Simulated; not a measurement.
# Sc2NF2 monolayer: phonon inputs changed, part 2 of 2

Wanted: the effect of changed and faulty phonon settings on Sc2NF2 monolayer.

DFT LDA, scalar-relativistic, plane waves, PAW.

So far, highest frequency on the path or at a solved wavevector (cm⁻¹): step 3 (phonons on a q mesh) 592.

### 4. Test: looser force threshold

The change under test: looser force threshold. Small displacements give small forces, which a loose threshold can swamp. Against the base run the input also has finite displacements, to which this key belongs, in place of linear response, in the unit cell, a 18×18×1 k mesh and a cap on SCF iterations.

input.yaml

```yaml
crystal:
  lattice:
    - [3.1204070706, 0.0, 0.0]
    - [-1.5602035353, 2.7023517933, 0.0]
    - [0.0, 0.0, 33.2]
  atoms:
    - { symbol: "N", position: [0.0, 0.0, 0.3012048193] }
    - { symbol: Sc, position: [0.3333333333, 0.6666666667, 0.3376102695] }
    - { symbol: Sc, position: [0.6666666667, 0.3333333333, 0.264799369] }
    - { symbol: F, position: [0.6666666667, 0.3333333333, 0.3725874263] }
    - { symbol: F, position: [0.3333333333, 0.6666666667, 0.2298222123] }
  periodic: [true, true, false]
kpoints:
  mp_grid: { grid: [18, 18, 1] }
hamiltonian:
  xc: lda
scf:
  occupations: { method: methfessel_paxton, width: 0.15 }
  max_iter: 60
output:
  eigenvalues: true
phonons:
  method: fd
  supercell: [1, 1, 1]
  dr2_threshold: 0.0001
  amplitude: 0.002
```

Run with:

```
$ dft run input.yaml --threads 8 --pin off --max-ram 14336MiB --backend cpu --events-out ev --progress --plain --runs-dir out
```

Numbers of over 12 decimals in the logs are rounded to 6 here.

What it wrote:

```text
Warning: phonons.dr2_threshold = 1e-4 eV is looser than this run's default, which is 1e-7 eV or tighter. The error in the forces grows as the threshold's square root, so leave the key out unless less accurate forces are enough
[...]
Crystal: 5 atoms, lattice volume = 279.957 Å³
Basis set: ecut = 420 eV, 5427 PW (Γ)
Bands: 26, of which v1, the nominal top of the filled ones, is band 21 counted from 1 (20 counted from 0)
Symmetry: 12 space group operations
k-points: 37 of 324
[...]
SCF iter   1: F=—  HF=-6148.989206 eV  |F-HF|=—  |Δ(HF+E_count)|=         —  Δρ=8.21e-3  dr2=1.81e-1  ethr=1.77e-3  ⟨swp⟩=9.0  Hψ=6178  notcnv=0
[...]
SCF iter   5: F=-6148.946049 eV  HF=-6148.946050 eV  |F-HF|=4.02e-7  |Δ(HF+E_count)|=   8.61e-7  S|Δr|=    0.00e0  Δρ=6.94e-5  dr2=8.17e-6  ethr=2.44e-7  ⟨swp⟩=19.7  Hψ=9103  notcnv=0
SCF 1 converged in 5 iterations: F = -6148.946049 eV  dr2 = 8.17e-6
[...]
Symmetry: 6 space group operations
k-points: 37 of 324 (time reversal used)
[...]
iter 1 solved again at ethr=2.24e-7 eV; its pass at ethr=3.10e-3 eV (dr2=9.17e-5 eV) is discarded
[...]
SCF iter   2: F=-6148.946014 eV  HF=-6148.946024 eV  |F-HF|=9.73e-6  |Δ(HF+E_count)|=   9.03e-6  S|Δr|=    0.00e0  Δρ=9.02e-5  dr2=1.49e-5  ethr=2.24e-7  ⟨swp⟩=7.5  Hψ=6652  notcnv=0
SCF 2 converged in 2 iterations: F = -6148.946014 eV  dr2 = 1.49e-5
[...]
SCF iter   3: F=-6148.946025 eV  HF=-6148.946024 eV  |F-HF|=3.73e-7  |Δ(HF+E_count)|=   3.02e-5  S|Δr|=    0.00e0  Δρ=1.75e-5  dr2=7.42e-7  ethr=1.91e-7  ⟨swp⟩=8.1  Hψ=6694  notcnv=0
SCF 3 converged in 3 iterations: F = -6148.946025 eV  dr2 = 7.42e-7
Symmetry: 2 space group operations
k-points: 91 of 324 (time reversal used)
[...]
SCF iter   2: F=-6148.946018 eV  HF=-6148.946029 eV  |F-HF|=1.05e-5  |Δ(HF+E_count)|=   3.82e-6  S|Δr|=    0.00e0  Δρ=9.21e-5  dr2=1.53e-5  ethr=7.07e-8  ⟨swp⟩=6.8  Hψ=15948  notcnv=0
SCF 4 converged in 2 iterations: F = -6148.946018 eV  dr2 = 1.53e-5
[...]
SCF iter   2: F=-6148.946028 eV  HF=-6148.946041 eV  |F-HF|=1.33e-5  |Δ(HF+E_count)|=   2.68e-6  S|Δr|=    0.00e0  Δρ=9.57e-5  dr2=1.57e-5  ethr=5.27e-8  ⟨swp⟩=10.0  Hψ=15243  notcnv=0
SCF 5 converged in 2 iterations: F = -6148.946028 eV  dr2 = 1.57e-5
[...]
SCF iter   3: F=-6148.946042 eV  HF=-6148.946042 eV  |F-HF|=5.73e-7  |Δ(HF+E_count)|=   3.47e-5  S|Δr|=    0.00e0  Δρ=1.62e-5  dr2=5.21e-7  ethr=2.05e-7  ⟨swp⟩=8.0  Hψ=16533  notcnv=0
SCF 6 converged in 3 iterations: F = -6148.946042 eV  dr2 = 5.21e-7
[...]
SCF iter   3: F=-6148.946023 eV  HF=-6148.946023 eV  |F-HF|=1.39e-7  |Δ(HF+E_count)|=   6.69e-6  S|Δr|=    0.00e0  Δρ=1.47e-5  dr2=5.40e-7  ethr=5.19e-8  ⟨swp⟩=8.1  Hψ=12590  notcnv=0
SCF 7 converged in 3 iterations: F = -6148.946023 eV  dr2 = 5.40e-7
[...]
SCF iter   3: F=-6148.946023 eV  HF=-6148.946023 eV  |F-HF|=4.90e-7  |Δ(HF+E_count)|=   9.16e-6  S|Δr|=    0.00e0  Δρ=1.48e-5  dr2=3.74e-7  ethr=6.79e-8  ⟨swp⟩=8.4  Hψ=12931  notcnv=0
SCF 8 converged in 3 iterations: F = -6148.946023 eV  dr2 = 3.74e-7
WARN: the harmonic batch's force constants are those of the typed 0.002 Å and are not confirmed by those of another step (scf.occupations.method, Limitations): at a shorter step the SCFs' stop would leave too much of the work: a tighter phonons.dr2_threshold lets one be taken
SCF converged after 5 iterations
[...]
Free energy (F): -6148.946049 eV
[...]
Internal energy: -6148.944787 eV  (E = F + TS)
E sigma→0 (E₀):  -6148.945734 eV
Entropy (-TS):   -0.001263 eV (-0.253 meV/atom)
Fermi energy:    -3.982997 eV
[...]
--- Forces (eV/Å), atoms counted from 1 ---
  atom   1  N     -0.00000000     0.00000000     0.00000000
  atom   2  Sc    -0.00000000     0.00000000     0.00124169
  atom   3  Sc     0.00000000    -0.00000000    -0.00124169
  atom   4  F      0.00000000    -0.00000000    -0.00066656
  atom   5  F      0.00000000     0.00000000     0.00066656
  max |Σ_I F_I| component: 4.63e-18 eV/Å
--- Band table (eV; the first three rows and the last of 37) ---
  k-point 0: bands = [... 17 lower, -8.5595, -7.5683, -7.5683, -3.0167, -3.0167, -2.8655, -1.7836 (-1.7836°), -1.6585, ... 1 higher]
  k-point 1: bands = [... 17 lower, -8.5352, -7.6642, -7.5888, -3.1019, -2.9603, -2.8495, -1.7252 (-1.7252°), -1.6661, ... 1 higher]
  k-point 2: bands = [... 17 lower, -8.4796, -7.9138, -7.6429, -3.3456, -2.7979, -2.7691, -1.6897 (-1.6897°), -1.6009, ... 1 higher]
  k-point 36: bands = [... 17 lower, -8.9691, -8.9691, -8.3871, -2.7698, -2.2979, -2.2979, -1.2746, -0.9061, ... 1 higher]
  ° read free of the cell's end (the report's vacuum.weakly_bound_levels)
--- Phonons: 7 displaced members + reference (amplitude 0.002 Å, Σ member SCF iterations 18) ---
  symmetry images taken by strict's conditions (phonons.symmetry_images: auto; settled by the asymmetry read); asymmetry of the core-correction force 5.6e-7 eV/Å at the most on a site, 1.0e-6 eV/Å summed over every site of the supercell
  ASR residual: 1.896e0 → 0.000e0 eV/Å²; symmetrization residual: 6.274e-1 eV/Å²
  largest component of a force at the reference: 1.2e-3 eV/Å
  ASR residual per site (eV/Å²): 1.90e0 3.09e-1 3.09e-1 4.62e-1 4.62e-1
[...]
```

Elapsed: 33 s, on 8 threads of Arm Neoverse V1, shared host; peak memory 1.1 GiB; 4.3 min of CPU time.

The run finished. A setting was moved off its sound value on purpose, so it serves as a test and not as the result.

The fault put into the input: a force threshold too loose for the displacement.

### 5. Test: response accuracy low

The change under test: response accuracy low. The key sets when the response loops end. Against the base run the input also has a 2×2×1 q mesh and a 18×18×1 k mesh.

input.yaml, the sections that differ from step 4:

```yaml
scf:
  occupations: { method: methfessel_paxton, width: 0.15 }
phonons:
  method: dfpt
  qmesh: [2, 2, 1]
  temperatures: { t_max: 1000, t_step: 50 }
  qpath:
    path:
      - [0.0, 0.0, 0.0]
      - [0.5, 0.0, 0.0]
      - [0.33333333, 0.33333333, 0.0]
      - [0.0, 0.0, 0.0]
    npoints: 10
  response_accuracy: low
# crystal, kpoints, hamiltonian, output: as in step 4
```

What it wrote:

```text
Warning: crystal.symmetry: narrowed to the stabiliser of the run's FFT grids — unitary ops 12 → 6. A phonons.method: dfpt run fills in the rows of the dynamical matrix that it does not solve by its symmetry operations, which is exact only for operations that map its FFT grids onto themselves: filled in by any other, the frequencies could depend on the order in which like atoms are typed, or, by more than the grids' own error, on where the crystal sits among the grids' points. Excluded: 6 operations. The run can therefore solve more perturbations, solve them on more k-points, or both, and cost more. [rest of the remark cut]
Engine: dft, aarch64-unknown-linux-gnu
Pseudopotentials: kind: paw
Pseudopotential: N, paw, valence charge 5, recommended cutoff 420 eV (normal), N.paw
Pseudopotential: Sc, paw, valence charge 11, recommended cutoff 420 eV (normal), Sc.paw
Pseudopotential: F, paw, valence charge 7, recommended cutoff 420 eV (normal), F.paw
Functional definition: SPW92
  exchange = slater_x
  correlation = pw_c
Crystal: 5 atoms, lattice volume = 279.957 Å³
Basis set: ecut = 420 eV, 5427 PW (Γ), exchange–correlation on 48×48×450 points (8 copies of the dense FFT grid, shifted against one another)
Bands: 26, of which v1, the nominal top of the filled ones, is band 21 counted from 1 (20 counted from 0)
Symmetry: 12 space group operations
k-points: 37 of 324 (irreducible under 6 space group operations, time reversal used)
Non-local potential: N, projectors of the file, l = 0: 2, l = 1: 2, l = 2: 1
Non-local potential: Sc, projectors of the file, l = 0: 3, l = 1: 2, l = 2: 3, l = 3: 1
Non-local potential: F, projectors of the file, l = 0: 2, l = 1: 2, l = 2: 1
PAW form: soft (Blöchl's): semilocal exchange-correlation on the pseudo side does not see the compensation charge
PAW frozen core: N, regenerated for the run's functional, and the local potential with it (the file was generated under x = pbe(κ = 0.804, μ = 0.219515), c = pbe(β = 0.066725))
PAW frozen core: Sc, regenerated for the run's functional, and the local potential with it (the file was generated under x = pbe(κ = 0.804, μ = 0.219515), c = pbe(β = 0.066725))
PAW frozen core: F, regenerated for the run's functional, and the local potential with it (the file was generated under x = pbe(κ = 0.804, μ = 0.219515), c = pbe(β = 0.066725))
PAW one-centre angular grid: N, 110 points (default); XC on 64 Gauss nodes
PAW one-centre angular grid: Sc, 590 points (default); XC on 64 Gauss nodes
PAW one-centre angular grid: F, 110 points (default); XC on 64 Gauss nodes
Initial density: superposition of atomic densities (neutral atoms: chi_scale 0, normalization atom), corrected by the library's trained network
Initial wavefunctions: pseudopotential atomic-orbital guess
Functional: x = slater, c = lda
SCF iter   1: F=—  HF=-6148.989056 eV  |F-HF|=—  |Δ(HF+E_count)|=         —  Δρ=8.21e-3  dr2=1.81e-1  ethr=1.77e-3  ⟨swp⟩=9.0  Hψ=6164  notcnv=0
preconditioner: auto → LDOS  [metal: Δε(μ)=0.053 eV  Ē_g=9.203 eV  σ=0.150 eV  W_gap=0.28  n_scr=20 (ndim 8)  ℏωp=10.2 eV  f_vac=0.778  D(μ)=1.30/eV (n_scr^D=8)  β→1.0]
SCF iter   2: F=—  HF=-6149.009050 eV  |F-HF|=—  |Δ(HF+E_count)|=   2.00e-2  S|Δr|=    0.00e0  Δρ=1.04e-2  dr2=2.64e-1  ethr=4.42e-4  ⟨swp⟩=3.1  Hψ=2411  notcnv=0  defer=36
SCF iter   3: F=—  HF=-6148.946456 eV  |F-HF|=—  |Δ(HF+E_count)|=   6.26e-2  S|Δr|=    0.00e0  Δρ=8.94e-4  dr2=8.88e-4  ethr=4.42e-4  ⟨swp⟩=2.1  Hψ=1467  notcnv=0  defer=36
SCF iter   4: F=—  HF=-6148.945992 eV  |F-HF|=—  |Δ(HF+E_count)|=   4.65e-4  S|Δr|=    0.00e0  Δρ=2.94e-4  dr2=1.71e-4  ethr=2.17e-6  ⟨swp⟩=4.2  Hψ=2913  notcnv=0  defer=35
SCF iter   5: F=—  HF=-6148.945983 eV  |F-HF|=—  |Δ(HF+E_count)|=   8.40e-6  S|Δr|=    0.00e0  Δρ=7.26e-5  dr2=9.22e-6  ethr=4.18e-7  ⟨swp⟩=2.6  Hψ=1525  notcnv=0  defer=35
SCF iter   6: F=—  HF=-6148.945993 eV  |F-HF|=—  |Δ(HF+E_count)|=   9.76e-6  S|Δr|=    0.00e0  Δρ=1.68e-5  dr2=4.31e-7  ethr=2.25e-8  ⟨swp⟩=3.8  Hψ=2161  notcnv=0  defer=35
SCF iter   7: F=—  HF=-6148.945855 eV  |F-HF|=—  |Δ(HF+E_count)|=   1.38e-4  S|Δr|=    0.00e0  Δρ=4.74e-6  dr2=3.77e-8  ethr=1.05e-9  ⟨swp⟩=3.1  Hψ=1984  notcnv=0  defer=35
SCF iter   8: F=—  HF=-6148.945855 eV  |F-HF|=—  |Δ(HF+E_count)|=   1.30e-7  S|Δr|=    0.00e0  Δρ=1.06e-6  dr2=1.98e-9  ethr=9.21e-11  ⟨swp⟩=3.1  Hψ=2073  notcnv=0  defer=35
SCF iter   9: F=—  HF=-6148.945855 eV  |F-HF|=—  |Δ(HF+E_count)|=   4.26e-8  S|Δr|=    0.00e0  Δρ=2.00e-7  dr2=7.46e-11  ethr=4.84e-12  ⟨swp⟩=3.2  Hψ=2099  notcnv=0  defer=35
SCF iter  10: F=-6148.945855 eV  HF=-6148.945855 eV  |F-HF|=9.46e-11  |Δ(HF+E_count)|=   1.59e-9  S|Δr|=    0.00e0  Δρ=4.30e-8  dr2=3.28e-12  ethr=1.00e-12  ⟨swp⟩=20.3  Hψ=7761  notcnv=0
SCF 1 converged in 10 iterations: F = -6148.945855 eV  dr2 = 3.28e-12
[...]
phonons: the bands overlap, so this run is a metal and interpolates without the dipole-dipole term. If the crystal is really an insulator or semiconductor, its LO-TO splitting is missing
NSCF: frozen V_eff on 37 k-points
NSCF: frozen V_eff on 91 k-points
DFPT response loops at q = (0, 0, 0) (fractional): preconditioner auto → none (partly filled bands, converged f_vac=0.779); β = 0.50; Broyden in place of MSR1
```

Elapsed: 70 s, on 8 threads; peak memory 1.8 GiB.

The run was cut off at the time limit after its SCF cycle had converged; no result of it is taken.

The program's message: “Warning: render”

### 6. Test: symmetry off

The change under test: symmetry off. The result should not change, only the cost. Against the base run the input also has no q mesh and a 18×18×1 k mesh.

input.yaml, the sections that differ from step 5:

```yaml
crystal:
  lattice:
    - [3.1204070706, 0.0, 0.0]
    - [-1.5602035353, 2.7023517933, 0.0]
    - [0.0, 0.0, 33.2]
  atoms:
    - { symbol: "N", position: [0.0, 0.0, 0.3012048193] }
    - { symbol: Sc, position: [0.3333333333, 0.6666666667, 0.3376102695] }
    - { symbol: Sc, position: [0.6666666667, 0.3333333333, 0.264799369] }
    - { symbol: F, position: [0.6666666667, 0.3333333333, 0.3725874263] }
    - { symbol: F, position: [0.3333333333, 0.6666666667, 0.2298222123] }
  symmetry: { detect: false }
  periodic: [true, true, false]
phonons:
  method: dfpt
# kpoints, hamiltonian, scf, output: as in step 5
```

What it wrote:

```text
Engine: dft, aarch64-unknown-linux-gnu
Pseudopotentials: kind: paw
Pseudopotential: N, paw, valence charge 5, recommended cutoff 420 eV (normal), N.paw
Pseudopotential: Sc, paw, valence charge 11, recommended cutoff 420 eV (normal), Sc.paw
Pseudopotential: F, paw, valence charge 7, recommended cutoff 420 eV (normal), F.paw
Functional definition: SPW92
  exchange = slater_x
  correlation = pw_c
Crystal: 5 atoms, lattice volume = 279.957 Å³
Basis set: ecut = 420 eV, 5427 PW (Γ), exchange–correlation on 48×48×450 points (8 copies of the dense FFT grid, shifted against one another)
Bands: 26, of which v1, the nominal top of the filled ones, is band 21 counted from 1 (20 counted from 0)
Symmetry: 1 space group operations
k-points: 164 of 324 (time reversal used)
Non-local potential: N, projectors of the file, l = 0: 2, l = 1: 2, l = 2: 1
Non-local potential: Sc, projectors of the file, l = 0: 3, l = 1: 2, l = 2: 3, l = 3: 1
Non-local potential: F, projectors of the file, l = 0: 2, l = 1: 2, l = 2: 1
PAW form: soft (Blöchl's): semilocal exchange-correlation on the pseudo side does not see the compensation charge
PAW frozen core: N, regenerated for the run's functional, and the local potential with it (the file was generated under x = pbe(κ = 0.804, μ = 0.219515), c = pbe(β = 0.066725))
PAW frozen core: Sc, regenerated for the run's functional, and the local potential with it (the file was generated under x = pbe(κ = 0.804, μ = 0.219515), c = pbe(β = 0.066725))
PAW frozen core: F, regenerated for the run's functional, and the local potential with it (the file was generated under x = pbe(κ = 0.804, μ = 0.219515), c = pbe(β = 0.066725))
PAW one-centre angular grid: N, 110 points (default); XC on 64 Gauss nodes
PAW one-centre angular grid: Sc, 590 points (default); XC on 64 Gauss nodes
PAW one-centre angular grid: F, 110 points (default); XC on 64 Gauss nodes
Initial density: superposition of atomic densities (neutral atoms: chi_scale 0, normalization atom), corrected by the library's trained network
Initial wavefunctions: pseudopotential atomic-orbital guess
Functional: x = slater, c = lda
SCF iter   1: F=—  HF=-6148.989082 eV  |F-HF|=—  |Δ(HF+E_count)|=         —  Δρ=8.20e-3  dr2=1.81e-1  ethr=1.77e-3  ⟨swp⟩=9.0  Hψ=27292  notcnv=0
preconditioner: auto → LDOS  [metal: Δε(μ)=0.053 eV  Ē_g=9.203 eV  σ=0.150 eV  W_gap=0.28  n_scr=20 (ndim 8)  ℏωp=10.2 eV  f_vac=0.778  D(μ)=1.30/eV (n_scr^D=8)  β→1.0]
SCF iter   2: F=—  HF=-6149.008556 eV  |F-HF|=—  |Δ(HF+E_count)|=   1.95e-2  S|Δr|=    0.00e0  Δρ=1.04e-2  dr2=2.62e-1  ethr=4.41e-4  ⟨swp⟩=3.0  Hψ=10666  notcnv=0  defer=162
SCF iter   3: F=—  HF=-6148.946381 eV  |F-HF|=—  |Δ(HF+E_count)|=   6.22e-2  S|Δr|=    0.00e0  Δρ=8.83e-4  dr2=8.68e-4  ethr=4.41e-4  ⟨swp⟩=2.1  Hψ=6487  notcnv=0  defer=162
SCF iter   4: F=—  HF=-6148.945990 eV  |F-HF|=—  |Δ(HF+E_count)|=   3.91e-4  S|Δr|=    0.00e0  Δρ=3.02e-4  dr2=1.78e-4  ethr=2.12e-6  ⟨swp⟩=4.3  Hψ=13057  notcnv=0  defer=157
SCF iter   5: F=—  HF=-6148.945986 eV  |F-HF|=—  |Δ(HF+E_count)|=   4.01e-6  S|Δr|=    0.00e0  Δρ=7.52e-5  dr2=9.77e-6  ethr=4.33e-7  ⟨swp⟩=2.4  Hψ=6448  notcnv=0  defer=157
SCF iter   6: F=—  HF=-6148.945988 eV  |F-HF|=—  |Δ(HF+E_count)|=   2.05e-6  S|Δr|=    0.00e0  Δρ=1.79e-5  dr2=5.04e-7  ethr=2.38e-8  ⟨swp⟩=4.1  Hψ=10144  notcnv=0  defer=157
SCF iter   7: F=—  HF=-6148.945855 eV  |F-HF|=—  |Δ(HF+E_count)|=   1.33e-4  S|Δr|=    0.00e0  Δρ=4.74e-6  dr2=3.67e-8  ethr=1.23e-9  ⟨swp⟩=3.3  Hψ=9129  notcnv=0  defer=157
SCF iter   8: F=—  HF=-6148.945855 eV  |F-HF|=—  |Δ(HF+E_count)|=   1.57e-7  S|Δr|=    0.00e0  Δρ=1.19e-6  dr2=2.58e-9  ethr=8.96e-11  ⟨swp⟩=3.2  Hψ=9063  notcnv=0  defer=157
SCF iter   9: F=—  HF=-6148.945855 eV  |F-HF|=—  |Δ(HF+E_count)|=   3.63e-8  S|Δr|=    0.00e0  Δρ=2.61e-7  dr2=1.35e-10  ethr=6.29e-12  ⟨swp⟩=3.4  Hψ=9604  notcnv=0  defer=157
SCF iter  10: F=—  HF=-6148.945855 eV  |F-HF|=—  |Δ(HF+E_count)|=   1.36e-9  S|Δr|=    0.00e0  Δρ=1.28e-7  dr2=2.55e-11  ethr=1.00e-12  ⟨swp⟩=21.2  Hψ=35795  notcnv=0
SCF iter  11: F=-6148.945855 eV  HF=-6148.945855 eV  |F-HF|=6.55e-11  |Δ(HF+E_count)|=  2.00e-11  S|Δr|=    0.00e0  Δρ=3.11e-8  dr2=2.30e-12  ethr=1.00e-12  ⟨swp⟩=8.0  Hψ=22633  notcnv=0
SCF 1 converged in 11 iterations: F = -6148.945855 eV  dr2 = 2.30e-12
[...]
DFPT response loops at Γ: preconditioner auto → none (partly filled bands, converged f_vac=0.779); β = 0.50; Broyden in place of MSR1
```

Elapsed: 2.6 min, on 8 threads; peak memory 3.9 GiB.

The run was cut off at the time limit after its SCF cycle had converged; no result of it is taken.

The program's message: “Warning: RAYON_”

### 7. Results

- highest optical mode at the zone centre (no LO-TO term), base: 592 cm⁻¹
- lowest optical zone-centre mode, base: 183 cm⁻¹

**Reading.** With looser force threshold the lowest optical mode at Γ goes from 182.3 to 185.0 cm⁻¹ and the highest from 591.4 to 594.8 cm⁻¹, and the result is not to be trusted. With response accuracy low the run was stopped at its time limit after 70 s, which says nothing on the setting. With symmetry off the run was stopped at its time limit after 153 s, which says nothing on the setting. With no gap, or one that is small against the smearing, the frequencies hang on the k mesh and the smearing, most of all near Kohn anomalies. The phonon runs are without spin polarisation, although the cell has an odd electron count. In a sheet or slab the interpolated bending branch near Γ is rough, since the rotational sum rule isn't imposed. The starting cell was built on a prototype and not taken from a measurement. These are harmonic frequencies at zero temperature: anharmonic shifts, linewidths and thermal expansion are left out.

[Logs are printed without paths, hosts, clocks, repeated set-up lines and the standing remarks that a program may print on its own settings, such as how far it seeks lower states.]

[Hosts, paths, dates, database ids (printed as entryN), source tags and the programs' standing remarks are cut or masked in the printed files.]
